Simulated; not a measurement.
# Hf(0001) / 4.5 Å / 1 layer Zr(0001) / 5.5 Å / Hf(0001): current against voltage

How does Hf(0001) / 4.5 Å / 1 layer Zr(0001) / 5.5 Å / Hf(0001) conduct as the bias rises, and where does the voltage fall?

Calculated with an electronic-structure code; plane-wave DFT, PBE, PAW files; density and current solved under bias between two reservoirs (Landauer), atoms on ideal sites; PAW set soft_1.

### 1. The starting structure

The cell holds 21 atoms: 20 Hf and 1 Zr. Its edges and angles: a = 3.197 Å, b = 3.197 Å, c = 69.520 Å, α = 90.0°, β = 90.0°, γ = 120.0°. It derives from Hf and Zr. Regions: left lead, 10 atoms (10 Hf); right lead, 10 atoms (10 Hf); film, 1 atom (1 Zr). Vacuum lies along c.

### 2. With a voltage probe of 25 meV

The density is solved on a 7×7 mesh with one point along the slab's normal, since vacuum closes the cell; the transmission takes a finer 14×14 mesh, because tunnelling weighs small parts of the zone. The current is taken at 300 K, and the energy step of 0.036 eV resolves that Fermi function; the density is filled with the wider smearing of 0.1 eV, which the coarser mesh needs. The outer part of each lead acts as a reservoir. The middle film gets a voltage probe: a level width of 0.025 eV and a Fermi level of its own, at which no net current enters it.

input.yaml reads:

```yaml
crystal:
  lattice:
    - [3.1967, 0.0, 0.0]
    - [-1.59835, 2.7684234083, 0.0]
    - [0.0, 0.0, 69.5202]
  atoms:
    - { symbol: Hf, position: [0.3333333333, 0.6666666667, 0.1006901591] }
    - { symbol: Hf, position: [0.6666666667, 0.3333333333, 0.1370666367] }
    - { symbol: Hf, position: [0.3333333333, 0.6666666667, 0.1734431144] }
    - { symbol: Hf, position: [0.6666666667, 0.3333333333, 0.209819592] }
    - { symbol: Hf, position: [0.3333333333, 0.6666666667, 0.2461960696] }
    - { symbol: Hf, position: [0.6666666667, 0.3333333333, 0.2825725473] }
    - { symbol: Hf, position: [0.3333333333, 0.6666666667, 0.3189490249] }
    - { symbol: Hf, position: [0.6666666667, 0.3333333333, 0.3553255025] }
    - { symbol: Hf, position: [0.3333333333, 0.6666666667, 0.3917019801] }
    - { symbol: Hf, position: [0.6666666667, 0.3333333333, 0.4280784578] }
    - { symbol: Zr, position: [0.3333333333, 0.6666666667, 0.4928078458] }
    - { symbol: Hf, position: [0.6666666667, 0.3333333333, 0.5719215422] }
    - { symbol: Hf, position: [0.3333333333, 0.6666666667, 0.6082980199] }
    - { symbol: Hf, position: [0.6666666667, 0.3333333333, 0.6446744975] }
    - { symbol: Hf, position: [0.3333333333, 0.6666666667, 0.6810509751] }
    - { symbol: Hf, position: [0.6666666667, 0.3333333333, 0.7174274527] }
    - { symbol: Hf, position: [0.3333333333, 0.6666666667, 0.7538039304] }
    - { symbol: Hf, position: [0.6666666667, 0.3333333333, 0.790180408] }
    - { symbol: Hf, position: [0.3333333333, 0.6666666667, 0.8265568856] }
    - { symbol: Hf, position: [0.6666666667, 0.3333333333, 0.8629333633] }
    - { symbol: Hf, position: [0.3333333333, 0.6666666667, 0.8993098409] }
kpoints:
  mp_grid: { grid: [7, 7, 1] }
hamiltonian:
  xc: pbe
  pseudopotentials: { kind: paw, paw: { folder: soft_1 } }
scf:
  occupations: { method: fermi_dirac, width: 0.1 }
  max_iter: 80
output:
  current_voltage:
    leads: [[4, 6], [15, 17]]
    bias: [0.5]
    kmesh: [14, 14]
    de: 0.036
    electrode_ends: [9, 11]
    voltage_probe: { sites: [10, 10], broadening: 0.025 }
  write_potential: true
  write_density: true
  volumetric_format: npy
```

Command:

```sh
$ dft run input.yaml --threads 4 --pin off --max-ram 15360MiB --backend cpu --events-out ev --progress --plain --runs-dir out
```

Numbers of over 12 decimals in the logs are rounded to 6 here.

What it wrote:

```text
Engine: dft, aarch64-unknown-linux-gnu
Pseudopotentials: kind: paw
Pseudopotential: Hf, paw, valence charge 26, recommended cutoff 420 eV (normal), soft_1/Hf.paw
Pseudopotential: Zr, paw, valence charge 12, recommended cutoff 420 eV (normal), soft_1/Zr.paw
Functional definition: PBE
  parameter kappa = 0.804
  parameter beta = 0.066725
  exchange = pbe_x(kappa = kappa, mu = beta*pi^2/3)
  correlation = pbe_c(beta = beta)
Crystal: 21 atoms, lattice volume = 615.241 Å³
Basis set: ecut = 420 eV, 12149 PW (Γ)
Bands: 320, of which v1, the nominal top of the filled ones, is band 266 counted from 1 (265 counted from 0)
Symmetry: 6 space group operations
Space group: P3m1 (ITA 156), of the structure as read, at distance tolerance 8.5e-5 Å
k-points: 8 of 49 (time reversal used)
Non-local potential: Hf, projectors of the file, l = 0: 3, l = 1: 2, l = 2: 2, l = 3: 3
Non-local potential: Zr, projectors of the file, l = 0: 3, l = 1: 2, l = 2: 2, l = 3: 1
PAW form: soft (Blöchl's): semilocal exchange-correlation on the pseudo side does not see the compensation charge
PAW one-centre angular grid: Hf, 590 points (default); XC on 64 Gauss nodes
PAW one-centre angular grid: Zr, 590 points (default); XC on 64 Gauss nodes
Initial wavefunctions: pseudopotential atomic-orbital guess
Functional: x = pbe(κ = 0.804, μ = 0.219515), c = pbe(β = 0.066725)
SCF iter   1: F=—  HF=-318629.811509 eV  |F-HF|=—  |Δ(HF+E_count)|=         —  Δρ=3.97e-2  dr2=5.51e2  ethr=3.10e-3  ⟨swp⟩=6.9  Hψ=8176  notcnv=0  defer=46
preconditioner: auto → LDOS  [metal: Δε(μ)=0.002 eV  Ē_g=16.514 eV  σ=0.100 eV  W_gap=0.00  n_scr=244 (ndim 8)  ℏωp=33.1 eV  f_vac=0.202  D(μ)=32.59/eV (n_scr^D=350)  β→1.0]
SCF iter   2: F=—  HF=-318624.695220 eV  |F-HF|=—  |Δ(HF+E_count)|=    5.12e0  Δρ=2.45e-2  dr2=1.45e2  ethr=3.10e-3  ⟨swp⟩=3.6  Hψ=5502  notcnv=0  defer=70
SCF iter   3: F=—  HF=-318623.320242 eV  |F-HF|=—  |Δ(HF+E_count)|=    1.37e0  Δρ=1.02e-2  dr2=1.33e1  ethr=3.10e-3  ⟨swp⟩=3.2  Hψ=5644  notcnv=0  defer=63
SCF iter   4: F=—  HF=-318622.877281 eV  |F-HF|=—  |Δ(HF+E_count)|=   4.43e-1  Δρ=4.19e-3  dr2=6.50e-1  ethr=2.50e-3  ⟨swp⟩=2.5  Hψ=3898  notcnv=0  defer=58
SCF iter   5: F=—  HF=-318622.854444 eV  |F-HF|=—  |Δ(HF+E_count)|=   2.28e-2  Δρ=1.57e-3  dr2=8.30e-2  ethr=1.22e-4  ⟨swp⟩=2.4  Hψ=4226  notcnv=0  defer=58
SCF iter   6: F=—  HF=-318622.844714 eV  |F-HF|=—  |Δ(HF+E_count)|=   9.73e-3  Δρ=5.84e-4  dr2=1.53e-2  ethr=1.56e-5  ⟨swp⟩=2.1  Hψ=3760  notcnv=0  defer=58
SCF iter   7: F=—  HF=-318622.844625 eV  |F-HF|=—  |Δ(HF+E_count)|=   8.92e-5  Δρ=2.16e-4  dr2=1.09e-3  ethr=2.87e-6  ⟨swp⟩=2.0  Hψ=3290  notcnv=0  defer=58
SCF iter   8: F=—  HF=-318622.844787 eV  |F-HF|=—  |Δ(HF+E_count)|=   1.62e-4  Δρ=1.06e-4  dr2=2.55e-4  ethr=2.05e-7  ⟨swp⟩=2.2  Hψ=4547  notcnv=0  defer=58
SCF iter   9: F=—  HF=-318622.844786 eV  |F-HF|=—  |Δ(HF+E_count)|=   1.64e-6  Δρ=3.97e-5  dr2=2.06e-4  ethr=4.79e-8  ⟨swp⟩=2.4  Hψ=4757  notcnv=0  defer=58
SCF iter  10: F=—  HF=-318622.844808 eV  |F-HF|=—  |Δ(HF+E_count)|=   2.20e-5  Δρ=1.91e-5  dr2=1.59e-5  ethr=3.88e-8  ⟨swp⟩=1.8  Hψ=2822  notcnv=0  defer=58
SCF iter  11: F=—  HF=-318622.844416 eV  |F-HF|=—  |Δ(HF+E_count)|=   3.91e-4  Δρ=9.77e-6  dr2=3.83e-6  ethr=3.00e-9  ⟨swp⟩=3.6  Hψ=4940  notcnv=0  defer=58
SCF iter  12: F=—  HF=-318622.844417 eV  |F-HF|=—  |Δ(HF+E_count)|=   3.74e-7  Δρ=5.90e-6  dr2=3.21e-6  ethr=7.20e-10  ⟨swp⟩=2.6  Hψ=5466  notcnv=0  defer=58
SCF iter  13: F=—  HF=-318622.844417 eV  |F-HF|=—  |Δ(HF+E_count)|=   3.96e-8  Δρ=1.95e-6  dr2=2.92e-7  ethr=6.03e-10  ⟨swp⟩=1.8  Hψ=2907  notcnv=0  defer=58
SCF iter  14: F=-318622.844417 eV  HF=-318622.844417 eV  |F-HF|=1.13e-8  |Δ(HF+E_count)|=   2.38e-8  Δρ=8.82e-7  dr2=9.64e-9  ethr=1.88e-11  ⟨swp⟩=24.4  Hψ=15444  notcnv=0
SCF 1 converged in 14 iterations: F = -318622.844417 eV  dr2 = 9.64e-9
  greatest PAW one-centre occupation: 0.999 electrons in one spin orbital (limit 2), on the Hf atom at site 20 (counted from 0), in its partial waves of l = 0
bias +0 V, iteration  1: dr2 1.85e-1 eV, mean Fermi level 12.8047 eV
bias +0 V, iteration  2: dr2 5.91e-3 eV, mean Fermi level 12.8042 eV
bias +0 V, iteration  3: dr2 1.58e-3 eV, mean Fermi level 12.8046 eV
bias +0 V, iteration  4: dr2 7.58e-5 eV, mean Fermi level 12.8054 eV
bias +0 V, iteration  5: dr2 9.56e-6 eV, mean Fermi level 12.8054 eV
bias +0 V, iteration  6: dr2 1.12e-6 eV, mean Fermi level 12.8055 eV
bias +0 V, iteration  7: dr2 2.91e-7 eV, mean Fermi level 12.8056 eV
bias +0 V, iteration  8: dr2 4.59e-8 eV, mean Fermi level 12.8056 eV
transmission: 106 of 1008 steps passed
transmission: 206 of 1008 steps passed
[...]
transmission: 1008 of 1008 steps passed
bias +0.5 V, iteration  1: dr2 4.78e2 eV, mean Fermi level 12.7701 eV
bias +0.5 V, iteration  2: dr2 3.54e1 eV, mean Fermi level 12.7930 eV
bias +0.5 V, iteration  3: dr2 5.81e0 eV, mean Fermi level 12.8001 eV
bias +0.5 V, iteration  4: dr2 1.25e-1 eV, mean Fermi level 12.8004 eV
bias +0.5 V, iteration  5: dr2 2.19e-3 eV, mean Fermi level 12.8006 eV
bias +0.5 V, iteration  6: dr2 1.64e-3 eV, mean Fermi level 12.8007 eV
bias +0.5 V, iteration  7: dr2 4.36e-4 eV, mean Fermi level 12.8009 eV
bias +0.5 V, iteration  8: dr2 9.81e-5 eV, mean Fermi level 12.8010 eV
bias +0.5 V, iteration  9: dr2 3.05e-6 eV, mean Fermi level 12.8010 eV
bias +0.5 V, iteration 10: dr2 6.01e-7 eV, mean Fermi level 12.8010 eV
bias +0.5 V, iteration 11: dr2 1.31e-7 eV, mean Fermi level 12.8010 eV
bias +0.5 V, iteration 12: dr2 9.08e-9 eV, mean Fermi level 12.8010 eV
transmission: 106 of 1008 steps passed
transmission: 206 of 1008 steps passed
[...]
transmission: 1008 of 1008 steps passed
bias +0.5 V, iteration  1: dr2 7.41e0 eV, mean Fermi level 12.8179 eV
bias +0.5 V, iteration  2: dr2 1.12e0 eV, mean Fermi level 12.8160 eV
bias +0.5 V, iteration  3: dr2 2.92e-2 eV, mean Fermi level 12.8134 eV
bias +0.5 V, iteration  4: dr2 2.37e-3 eV, mean Fermi level 12.8130 eV
bias +0.5 V, iteration  5: dr2 1.35e-4 eV, mean Fermi level 12.8131 eV
bias +0.5 V, iteration  6: dr2 2.82e-5 eV, mean Fermi level 12.8130 eV
bias +0.5 V, iteration  7: dr2 9.69e-6 eV, mean Fermi level 12.8130 eV
bias +0.5 V, iteration  8: dr2 1.24e-6 eV, mean Fermi level 12.8130 eV
bias +0.5 V, iteration  9: dr2 3.06e-7 eV, mean Fermi level 12.8130 eV
bias +0.5 V, iteration 10: dr2 2.05e-8 eV, mean Fermi level 12.8130 eV
transmission: 106 of 1008 steps passed
transmission: 206 of 1008 steps passed
[...]
transmission: 1008 of 1008 steps passed
bias +0.5 V, iteration  1: dr2 2.27e0 eV, mean Fermi level 12.8037 eV
bias +0.5 V, iteration  2: dr2 2.85e-1 eV, mean Fermi level 12.8051 eV
bias +0.5 V, iteration  3: dr2 2.14e-2 eV, mean Fermi level 12.8063 eV
bias +0.5 V, iteration  4: dr2 1.31e-3 eV, mean Fermi level 12.8067 eV
bias +0.5 V, iteration  5: dr2 4.37e-5 eV, mean Fermi level 12.8067 eV
bias +0.5 V, iteration  6: dr2 6.54e-6 eV, mean Fermi level 12.8067 eV
bias +0.5 V, iteration  7: dr2 3.59e-6 eV, mean Fermi level 12.8068 eV
bias +0.5 V, iteration  8: dr2 6.35e-7 eV, mean Fermi level 12.8068 eV
bias +0.5 V, iteration  9: dr2 1.63e-7 eV, mean Fermi level 12.8068 eV
bias +0.5 V, iteration 10: dr2 1.91e-8 eV, mean Fermi level 12.8068 eV
transmission: 106 of 1008 steps passed
transmission: 206 of 1008 steps passed
[...]
transmission: 1008 of 1008 steps passed
bias +0.5 V, iteration  1: dr2 2.83e-2 eV, mean Fermi level 12.8057 eV
bias +0.5 V, iteration  2: dr2 4.04e-3 eV, mean Fermi level 12.8059 eV
bias +0.5 V, iteration  3: dr2 4.51e-4 eV, mean Fermi level 12.8060 eV
bias +0.5 V, iteration  4: dr2 2.60e-5 eV, mean Fermi level 12.8060 eV
bias +0.5 V, iteration  5: dr2 9.26e-7 eV, mean Fermi level 12.8060 eV
bias +0.5 V, iteration  6: dr2 8.48e-8 eV, mean Fermi level 12.8061 eV
transmission: 106 of 1008 steps passed
transmission: 206 of 1008 steps passed
[...]
transmission: 1008 of 1008 steps passed
WARN: The output density's exchange-correlation potential varies sharply where the density is thin. Do not read a vacuum level from v_tot or v_xc, or from such a field of the output density. On a cell that repeats whose density bears no net charge and no dipole along the vacuum's axis use v_es (v_loc + v_h of the components); under efield.dipole_correction with no amplitude use v_es + v_field, which holds any externa [...]
SCF converged after 14 iterations
Free energy (F): -318622.844417 eV
Harris-Foulkes:  -318622.844417 eV  (|F-HF|=1.13e-8)
Internal energy: -318622.050287 eV  (E = F + TS)
E sigma→0 (E₀):  -318622.447352 eV
Entropy (-TS):   -0.794130 eV (-37.816 meV/atom)
Fermi energy:    12.810939 eV
--- Per-component energies (eV) ---
  E_band       = -3091.077231
  E_kinetic    = 8479.328510
  E_local      = -808606.923090  (includes V_loc(G=0)·N_el)
  E_nonlocal   = 1231.131876
  E_hartree    = 401159.439099
  E_xc         = -5477.638615
  E_vxc        = -5267.005620  (∫ρ·V_xc dr)
  E_paw        = -156888.502626  (= ΣΔE_a)
  E_vpaw       = -1246.475883  (= ΣTr[D̂ρ^β])
  E_aug_tail   = 0.001639  (compensation charges beyond the density's cutoff)
  E_ewald      = 241481.112920
  E_smearing   = -0.794130  (= −TS)
  E_closure    = -0.000000  (closes the sum)
  Σ components = -318622.844417   (vs F -318622.844417, Δ=0.00e0)
--- Band table (eV; the first three rows and the last of 8) ---
  k-point 0: bands = [... 262 lower, 13.7473, 13.7852, 13.7852, 13.7880, 13.7880, 13.7944, 13.7944, 13.7968, ... 50 higher]
  k-point 1: bands = [... 262 lower, 13.0698, 13.1559, 13.1653, 13.2470, 13.2489, 13.3611, 13.3704, 13.4144, ... 50 higher]
  k-point 2: bands = [... 262 lower, 12.2971, 12.4165, 12.6001, 12.7129, 12.7132, 12.8573, 13.0300, 13.1916, ... 50 higher]
  k-point 7: bands = [... 262 lower, 12.4403, 12.4670, 12.4730, 12.5046, 12.5349, 12.5900, 12.6581, 12.6783, ... 50 higher]
--- Current–voltage curve ---
  leads      : [4, 6] from 7.00 to 29.76 and [15, 17] from 39.76 to 62.52 Å, reservoirs outside 21.48 and 48.04
  electrodes : end at 29.76 and 39.76 Å
  density    : 390 bands, filled at a thermal energy of 1.000e-1 eV; current at 300 K
  bias (V)   current (A)   every other point   every other energy   edges, levels   drop (V)   electrons moved   misfit (meV)   iterations
        +0      0.0000e0            0.0000e0             0.0000e0        0.0000e0     +0.000            0.00e0           64.4   8
      +0.5     8.1928e-7           1.1709e-6            8.2693e-7       2.5567e-7     +0.458           2.33e-3           87.8   38
  At 0 V the conductance is 2.1541e-6 S, 2.4340e13 S/m².
```

Elapsed: 28 min, on 4 threads of Arm Neoverse V1, shared host; peak memory 5.3 GiB.

Numbers from this step:

| Quantity | Value |
| --- | --- |
| free energy | -318622.8444 eV |
| energy at zero smearing | -318622.4474 eV |
| Fermi energy | 12.81 eV |
| conductance at 0 V | 2.43e13 S/m² |
| conductance at 0 V per cell | 0.02780 G₀ |
| current at 0.5 V | 8.19e-7 A |
| voltage drop at 0.5 V | 0.4577 V |
| cell area | 8.850 Å² |
| I/V at the lowest positive bias, per cell | 0.02115 G₀ |

Cell area 8.850 Å². Current through one cell, I against bias:

| bias (V) | current through one cell, I (μA) |
| --- | --- |
| 0.000 | 0 |
| 0.500 | 0.819 |

Curves for up to five of the biases; the window between the two Fermi levels is ±V/2. Transmission per spin, zone mean against energy, zero at the mean Fermi level; read off at these points:

| energy (eV) | 0 V | 0.5 V |
| --- | --- | --- |
| -0.540 | - | 0.0386 |
| -0.504 | - | 0.0220 |
| -0.468 | - | 0.0112 |
| -0.432 | - | 0.00742 |
| -0.396 | - | 0.00897 |
| -0.360 | - | 0.0111 |
| -0.324 | - | 0.0109 |
| -0.288 | 0.00757 | 0.00106 |
| -0.252 | 0.00662 | 5.6e-4 |
| -0.216 | 0.00633 | 1.8e-4 |
| -0.180 | 0.0105 | 1.1e-4 |
| -0.144 | 0.0126 | 9.3e-5 |
| -0.108 | 0.0129 | 0.00733 |
| -0.072 | 0.0140 | 0.00692 |
| -0.036 | 0.0183 | 0.00658 |
| 0.000 | 0.0218 | 0.00659 |
| 0.036 | 0.0239 | 0.00943 |
| 0.072 | 0.0198 | 0.0165 |
| 0.108 | 0.0154 | 0.00952 |
| 0.144 | 0.0132 | 0.00730 |
| 0.180 | 0.0133 | 0.00603 |
| 0.216 | 0.0201 | 0.00610 |
| 0.252 | 0.0215 | 0.00423 |
| 0.288 | 0.0243 | 0.00274 |
| 0.324 | - | 0.00175 |
| 0.360 | - | 0.00231 |
| 0.396 | - | 0.00297 |
| 0.432 | - | 0.00935 |
| 0.468 | - | 0.00773 |
| 0.504 | - | 0.00932 |
| 0.540 | - | 0.0158 |

Open channels of the leads at 0 V, zone mean against energy, zero at the Fermi level:

| energy (eV) | channels left | channels right |
| --- | --- | --- |
| -0.288 | 0.429 | 0.429 |
| -0.252 | 0.429 | 0.429 |
| -0.216 | 0.429 | 0.429 |
| -0.180 | 0.735 | 0.735 |
| -0.144 | 0.704 | 0.704 |
| -0.108 | 0.673 | 0.673 |
| -0.072 | 0.673 | 0.673 |
| -0.036 | 0.643 | 0.643 |
| 0.000 | 0.653 | 0.653 |
| 0.036 | 0.592 | 0.592 |
| 0.072 | 0.653 | 0.653 |
| 0.108 | 0.622 | 0.622 |
| 0.144 | 0.745 | 0.745 |
| 0.180 | 0.740 | 0.740 |
| 0.216 | 1.02 | 1.02 |
| 0.252 | 1.02 | 1.02 |
| 0.288 | 0.990 | 0.990 |

Hartree potential energy less that at 0 V, planar mean, 0.5 V against z:

| z (Å) | Hartree potential energy less that at 0 V, planar mean, 0.5 V (eV) |
| --- | --- |
| 0.0 | -0.00441 |
| 2.5 | 0.133 |
| 5.0 | 0.251 |
| 7.5 | 0.251 |
| 10.0 | 0.250 |
| 12.5 | 0.250 |
| 15.0 | 0.246 |
| 17.5 | 0.244 |
| 20.0 | 0.234 |
| 22.5 | 0.225 |
| 25.0 | 0.224 |
| 27.5 | 0.189 |
| 30.0 | 0.174 |
| 32.5 | 0.120 |
| 35.0 | 0.106 |
| 37.5 | -0.192 |
| 40.0 | -0.190 |
| 42.5 | -0.200 |
| 45.0 | -0.224 |
| 47.5 | -0.229 |
| 50.0 | -0.231 |
| 52.5 | -0.242 |
| 55.0 | -0.247 |
| 57.5 | -0.250 |
| 60.0 | -0.251 |
| 62.5 | -0.248 |
| 65.0 | -0.240 |
| 67.5 | -0.115 |

The biased cycles converged, and the potential of a lead differs from one period to the next by at most 88 meV, more than the few hundredths of an eV wanted.

By hand: at 0.5 V the transmission averages 0.00636 per spin between −V/2 and V/2, so I ≈ G0 T V = 7.748×10⁻⁵ S × 0.00636 × 0.5 V = 2.5e-7 A, against 8.2e-7 A from the program's sum. The listed transmission is the coherent part alone; the rest of the current passes by way of the voltage probe.

(Continued in part 2 of 2.)

[Logs are printed without paths, hosts, clocks, repeated set-up lines and the standing remarks that a program may print on its own settings, such as how far it seeks lower states.]

[Hosts, paths, dates, database ids (printed as entryN), source tags and the programs' standing remarks are cut or masked in the printed files.]
